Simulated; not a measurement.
Some values are withheld and marked by numbers in brackets.

```xyz
8
Lattice="10.740 0.000 0.000 0.000 12.372 0.000 0.000 0.000 2.647" Properties=species:S:1:pos:R:3 subject="The perfect Pd wire along [110], 8 atoms a period" method="DFT PBE, plane waves, PAW; relaxation of a wire's period; PAW set soft_1 (and 1 further level or step)" program="unnamed code" settings_of_one_run="cutoff 420 eV, 1×1×29 k-mesh, Fermi-Dirac occupations, smearing width 0.05 eV, PAW set soft 1" cost="2 runs, 55 s in all on 4 threads of Intel Xeon Platinum 8375C at 2.90GHz (Ice Lake), shared host (the runs of this entry)" notes="Values taken over the cell’s volume include its vacuum." cell_length_pbe="2.647 Å" ballistic_conductance_by_band_crossings_a_lower_bound_pbe="[1]"
Pd    3.307    8.775    0.000
Pd    3.382    6.186    0.000
Pd    7.433    8.775    0.000
Pd    7.358    6.186    0.000
Pd    5.370    4.727    1.323
Pd    5.370    7.645    1.323
Pd    3.307    3.597    0.000
Pd    7.433    3.597    0.000
```

Fill in the bracketed values.

[1] ballistic conductance by band crossings, a lower bound, PBE (Pd wire along [110], 8 atoms a period): 13 G₀. Under PBE the cell's length is 2.65 Å, and the bands cross the Fermi level 13 times between Γ and Z, which gives a perfect wire at least 13 G₀ (opposite crossings within one step of the path cancel in such a count).

[Logs are printed without paths, hosts, clocks, repeated set-up lines and the standing remarks that a program may print on its own settings, such as how far it seeks lower states.]

[Hosts, paths, dates, database ids (printed as entryN), source tags and the programs' standing remarks are cut or masked in the printed files.]
